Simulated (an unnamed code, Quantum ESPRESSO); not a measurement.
# 1T-HgF2, 1 layer: response to a perpendicular field, part 6 of 6

Wanted: polarisability and gap of 1T-HgF2, 1 layer against a perpendicular field.

Quantum ESPRESSO 7.5; plane-wave DFT, PBE, GBRV ultrasoft pseudopotentials; geometry and cross-check by the unnamed code with PAW datasets.

So far. Step 14 (Valence density): The density integrates to 26.000 electrons, as the 26 of the input ask. Step 19 (The same in the unnamed code: field 0.1 V/Å): At 0.1 V/Å the unnamed code's dipole is 0.0162 e Å against 0.0162 from pw.x.

**22. SCF with pw.x, with K_POINTS = [4, 4, 1] and conv_thr = 0.0001**

How much does a setting matter? One run is repeated with a change.

Level of this step: plane-wave DFT, PBE, GBRV ultrasoft pseudopotentials (Quantum ESPRESSO 7.5).

The input, f1.w0.in:

```
&control
  prefix = 'f1.w0'
  outdir = './out'
  pseudo_dir = './pseudo'
  calculation = 'scf'
  tprnfor = .true.
  tefield = .true.
  dipfield = .true.
/
&system
  ibrav = 0
  nat = 3
  ntyp = 2
  ecutwfc = 40
  ecutrho = 200
  occupations = 'smearing'
  smearing = 'fd'
  degauss = 0.004
  edir = 3
  emaxpos = 0.97
  eopreg = 0.04
  eamp = 0.00194469
/
&electrons
  conv_thr = 0.0001
  mixing_beta = 0.4
  electron_maxstep = 120
  mixing_mode = 'plain'
/
ATOMIC_SPECIES
  F   18.9984  f_pbe_v1.4.uspp.F.UPF
  Hg  200.5920  hg_pbe_v1.uspp.F.UPF
CELL_PARAMETERS angstrom
  3.68803176833140 -0.00000000000000 0.00000000000000
  -1.84401588416570 3.19392920133904 0.00000000000000
  0.00000000000000 0.00000000000000 19.19257585780000
ATOMIC_POSITIONS crystal
  F   0.666666666667 0.333333333333 0.447919250587
  Hg  -0.000000000000 -0.000000000000 0.499999960498
  F   0.333333333333 0.666666666667 0.552080788914
K_POINTS automatic
  4 4 1 0 0 0
```

Launch:

```sh
$ OMP_NUM_THREADS=1 mpirun -n 4 pw.x -nk 1 -in f1.w0.in > f1.w0.out
```

What it wrote:

```text
[banner, memory and clock lines left out]
Program PWSCF v.7.5 starts
[citation notice left out]

[...]
bravais-lattice index     =            0
     lattice parameter (alat)  =       6.9694  a.u.
     unit-cell volume          =    1525.6321 (a.u.)^3
     number of atoms/cell      =            3
     number of atomic types    =            2
     number of electrons       =        26.00
     number of Kohn-Sham states=           17
     kinetic-energy cutoff     =      40.0000  Ry
     charge density cutoff     =     200.0000  Ry
     scf convergence threshold =      1.0E-04
     mixing beta               =       0.4000
     number of iterations used =            8  plain     mixing
     Exchange-correlation= SLA  PW   PBE  PBE
                           (   1   4   3   4   0   0   0)

[...]
PseudoPot. # 1 for F  read from file:
     ./pseudo/f_pbe_v1.4.uspp.F.UPF
     Pseudo is Ultrasoft, Zval =  7.0
     Generated by new atomic code, or converted to UPF format
     Using radial grid of  799 points,  4 beta functions with:
                l(1) =   0
                l(2) =   0
                l(3) =   1
                l(4) =   1
     Q(r) pseudized with  8 coefficients,  rinner =    0.950   0.950   0.950

     PseudoPot. # 2 for Hg read from file:
     ./pseudo/hg_pbe_v1.uspp.F.UPF
     Pseudo is Ultrasoft + core correction, Zval = 12.0
     Generated by new atomic code, or converted to UPF format
     Using radial grid of  985 points,  6 beta functions with:
                l(1) =   0
                l(2) =   0
                l(3) =   1
                l(4) =   1
                l(5) =   2
                l(6) =   2
     Q(r) pseudized with  8 coefficients,  rinner =    2.000   2.000   2.000
                                                       2.000   2.000

     atomic species   valence    mass     pseudopotential
     F                 7.00    18.99840     F ( 1.00)
     Hg               12.00   200.59200     Hg( 1.00)

     No symmetry found

[...]
number of k points=    10  Fermi-Dirac smearing, width (Ry)=  0.0040
[...]
Dense  grid:    72991 G-vectors     FFT dimensions: (  32,  32, 180)

     Smooth grid:    51897 G-vectors     FFT dimensions: (  30,  30, 150)

     Initial potential from superposition of free atoms

     starting charge      25.9999, renormalised to      26.0000

     negative rho (up, down):  3.509E-04 0.000E+00

     Adding external electric field

     Computed dipole along edir(3) :
        Dipole               -0.0000 Ry au,         -0.0000 Debye
        Dipole field         -0.0000 Ry au,

        E field amplitude [Ha a.u.]:  1.9447E-03
        Potential amp.        0.1354 Ry
        Total length         34.8180 bohr

     Starting wfcs are   17 randomized atomic wfcs

     Self-consistent Calculation

     iteration #  1     ecut=    40.00 Ry     beta= 0.40
     Davidson diagonalization with overlap
     ethr =  1.00E-02,  avg # of iterations =  4.1

     negative rho (up, down):  6.299E-05 0.000E+00

     Adding external electric field

     Computed dipole along edir(3) :
        Dipole                0.0251 Ry au,          0.0638 Debye
        Dipole field          0.0002 Ry au,

        E field amplitude [Ha a.u.]:  1.9447E-03
        Potential amp.        0.1210 Ry
        Total length         34.8180 bohr

     total energy              =    -204.85399626 Ry
     estimated scf accuracy    <       0.50244419 Ry

     iteration #  2     ecut=    40.00 Ry     beta= 0.40
[...]
negative rho (up, down):  5.465E-05 0.000E+00

[...]
Dipole                0.0283 Ry au,          0.0720 Debye
[...]
E field amplitude [Ha a.u.]:  1.9447E-03
[...]
total energy              =    -204.97936400 Ry
     estimated scf accuracy    <       0.07343611 Ry

     iteration #  3     ecut=    40.00 Ry     beta= 0.40
[...]
negative rho (up, down):  1.546E-04 0.000E+00

[...]
Dipole                0.0317 Ry au,          0.0806 Debye
[...]
E field amplitude [Ha a.u.]:  1.9447E-03
[...]
total energy              =    -204.98762662 Ry
     estimated scf accuracy    <       0.00737641 Ry

     iteration #  4     ecut=    40.00 Ry     beta= 0.40
[...]
negative rho (up, down):  2.163E-04 0.000E+00

[...]
Dipole                0.0298 Ry au,          0.0759 Debye
[...]
E field amplitude [Ha a.u.]:  1.9447E-03
[...]
total energy              =    -204.98813443 Ry
     estimated scf accuracy    <       0.00029295 Ry

     iteration #  5     ecut=    40.00 Ry     beta= 0.40
[...]
negative rho (up, down):  3.024E-04 0.000E+00

[...]
Dipole                0.0335 Ry au,          0.0850 Debye
[...]
E field amplitude [Ha a.u.]:  1.9447E-03
[...]
End of self-consistent calculation

          k = 0.0000 0.0000 0.0000 (  6367 PWs)   bands (ev):

   -26.4630 -26.0619 -10.8000 -10.8000 -10.2306  -9.2293  -9.2293  -7.6372
    -7.5525  -7.5525  -7.1799  -5.6475  -5.6474  -3.8819   0.7658   1.8811
     2.7007

          k = 0.0000 0.2887 0.0000 (  6496 PWs)   bands (ev):

   -26.3659 -26.1067 -10.5135 -10.4477 -10.0474  -9.5116  -9.3457  -8.4393
    -7.6430  -7.3836  -7.0376  -6.2936  -5.7944  -2.6237   1.7822   2.7733
     3.4193

[...]
the Fermi energy is    -4.7390 ev

!    total energy              =    -204.98818371 Ry
     estimated scf accuracy    <       0.00003652 Ry
     smearing contrib. (-TS)   =      -0.00000000 Ry
     internal energy E=F+TS    =    -204.98818371 Ry

     The total energy is F=E-TS. E is the sum of the following terms:
     one-electron contribution =    -932.07598412 Ry
     hartree contribution      =     477.36968235 Ry
     xc contribution           =     -57.71371399 Ry
     ewald contribution        =     307.43195297 Ry
     electric field correction =      -0.00012091 Ry

     convergence has been achieved in   5 iterations

     negative rho (up, down):  3.024E-04 0.000E+00

     Forces acting on atoms (cartesian axes, Ry/au):

     atom    1 type  1   force =    -0.00000328    0.00001607   -0.00546288
     atom    2 type  2   force =     0.00007447   -0.00000854    0.00356452
     atom    3 type  1   force =    -0.00007119   -0.00000752    0.00189836

     Total force =     0.006794     Total SCF correction =     0.019669
     SCF correction compared to forces is large: reduce conv_thr to get better values

[...]
```

The changed values were drawn from a wide range, not chosen for quality; the comparison shows what they did here together.

Beside the run it was changed from:

```
                     quantity   this run  unchanged run  difference
dipole along the normal (e·Å)    0.01770        0.01620      0.0015
             free energy (eV)  -2789.006      -2789.007      9.5e-4
               SCF iterations          5              7
```

The free energy moves by +0.32 meV an atom.

This run starts from superposed atoms, the unchanged one from a saved density, so their iteration counts don't compare.

The physical values in this table move by up to 9.3 %.

**23. The arithmetic**

α = Δp/E = (0.01620 − (0.00000)) e Å / 0.1 V/Å = 0.1620 e Å²/V; times e/(4πε₀) = 14.40 V Å this is 2.332 Å³. With A = 11.779 Å², 4πα/A = 2.488 Å.

**24. Outcome**

| Item | Value |
| --- | --- |
| polarisability along the normal, a cell | 2.33 Å³ |
| sheet polarisability 4πα/A | 2.49 Å |
| dipole without a field | 0 e·Å |
| Kohn-Sham ionisation potential, upper face | 8.15 eV |
| gap along the path at 0 V/Å | 1.77 eV |
| gap along the path at 0.2 V/Å | 1.77 eV |
| gap along the path at 0.4 V/Å | 1.76 eV |

The sheet answers a field with a polarisability of 2.33 Å³ a cell, or 4πα/A = 2.49 Å (PBE, GBRV ultrasoft). In pw.x the dipole follows the field linearly over the range tried. A perfect conductor 2.49 Å thick would screen alike; the outer atoms lie 2.00 Å apart. At 0.1 V/Å the sheet takes 0.249 eV off the potential drop. At 0.2 V/Å the gap along the path is unchanged within 0.01 eV. Quantum ESPRESSO and the unnamed code give 2.332 and 2.336 Å³ for the polarisability (pw.x from 0 and 0.1 V/Å, the unnamed code from ±0.1 V/Å), which agree. The ions stay at their zero-field places, so this is the electrons' response alone. Semilocal gaps are too small, and in strong fields empty levels can belong to the vacuum. Spin-orbit coupling is left out; depending on the atoms that carry the levels of interest, it can split and shift them by tenths of an eV to an eV or more.

[Logs are printed without paths, hosts, clocks, repeated set-up lines and the standing remarks that a program may print on its own settings, such as how far it seeks lower states.]

[Hosts, paths, dates, database ids (printed as entryN), source tags and the programs' standing remarks are cut or masked in the printed files.]

[Maps of the electrostatic potential energy from the unnamed code leave out the sawtooth potential of an applied field or a dipole correction, so their vacuum need not be flat; planar profiles and work functions include it.]
